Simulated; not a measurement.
Entries from a set of simulations; values are calculated unless marked as measured.

## A hypothetical structure for NiPtCl6

The structure is trigonal, space group R-3 (No. 148). Conventional cell: a = 6.037 Å, b = 6.037 Å, c = 16.209 Å, α = 90.00°, β = 90.00°, γ = 120.00°. Nearest to Pt lie 6 Cl at 2.37 Å. Nearest to Ni lie 6 Cl at 2.40 Å. Nearest to Cl lie 1 Pt at 2.37 Å and 1 Ni at 2.40 Å. Farther neighbours and most contacts between anions are not listed.

| Quantity | Value |
| --- | --- |
| method | DFT, PBE, plane-wave PAW, files of the set soft_1, scalar-relativistic, ferromagnetic start, cell and ions relaxed at zero pressure; PAW set soft_1 (and 1 further level or step) |
| program | unnamed code |
| settings of one run | cutoff 420 eV, 5×5×5 k-mesh, Fermi-Dirac occupations, smearing width 0.05 eV, collinear spin, PAW set soft 1, starting moments 0 1 0 0 0 0 0 0 μB |
| cost | 2 runs, 83 s in all on 4 threads of Arm Neoverse V1, shared host (the runs of this entry) |
| notes | The run is spin-polarised, with a total moment of 2.00 μB a cell (absolute 2.10). Spin-orbit coupling is left out, which can matter for elements this heavy. |
| space group, relaxed | R-3 |
| conventional cell | a = 6.037, b = 6.037, c = 16.209 Å; α = 90.0°, β = 90.0°, γ = 120.0° |
| volume per atom | 21.32 Å³ (guess 25.61) |
| total moment | 2.00 μB in the cell of 8 atoms |

NiPtCl6 relaxes to R-3 with a = 6.037, b = 6.037 and c = 16.209 Å. The guessed volume was 20 % too large.

[Hosts, paths, dates, database ids (printed as entryN), source tags and the programs' standing remarks are cut or masked in the printed files.]
